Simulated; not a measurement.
# Calculated records

```
CuPt in the L11 ordering: electron–phonon coupling and resistivity
1.0
     3.73264    1.82893    1.82893
     1.82893    3.73264    1.82893
     1.82893    1.82893    3.73264
Cu Pt
1 1
Direct
  0.00000 0.00000 0.00000
  0.50000 0.50000 0.50000
# method: DFT PBEsol, scalar-relativistic, plane waves, PAW (and 1 further level or step)
# program: unnamed code
# settings of one run: cutoff 420 eV, 9×9×9 k-mesh, Methfessel-Paxton occupations, smearing width 0.2 eV, 18×18×18 scattering mesh, 3×3×3 q-mesh
# cost: 8 runs, 37 min in all on 4 threads of Arm Neoverse V1, shared host (the runs of this entry)
# notes: The structure was built from a prototype and need not be the compound’s stable phase. The resistivity is not converged: the component that moves most changes by 24 % between the two finest meshes at 300 K. No spin–orbit coupling, which matters for Pt. The structure is a hand-built model. In the run quoted no mode is imaginary at the wavevectors of the 3×3×3 mesh; another run of the session found or stopped at an imaginary mode. Only scattering by harmonic phonons counts; impurities, grain boundaries and thermal expansion are left out. The structure was built by hand as an ordered model, and its stability against other phases was not tested.
# run: PBEsol, q 3×3×3, k 9×9×9, scattering 18×18×18
# coupling constant λ: 0.148
# log mean phonon energy ħω_log: 16.1 meV
# states at the Fermi level: 0.388 states/eV/spin/cell
# resistivity at 300 K, principal values: 3.06, 3.06, 4.14 μΩ cm
# Drude plasma energy: 6.94 eV
# resistivity times mean free path: 9.16 × 10⁻¹⁶ Ω m²
# Hall coefficient at 300 K: 7.3 × 10⁻¹¹ m³/C
# change between its two finest scattering meshes: λ 24 %, resistivity at 300 K 24 %
# time of that run: 19 min
```

[Logs are printed without paths, hosts, clocks, repeated set-up lines and the standing remarks that a program may print on its own settings, such as how far it seeks lower states.]

[Hosts, paths, dates, database ids (printed as entryN), source tags and the programs' standing remarks are cut or masked in the printed files.]
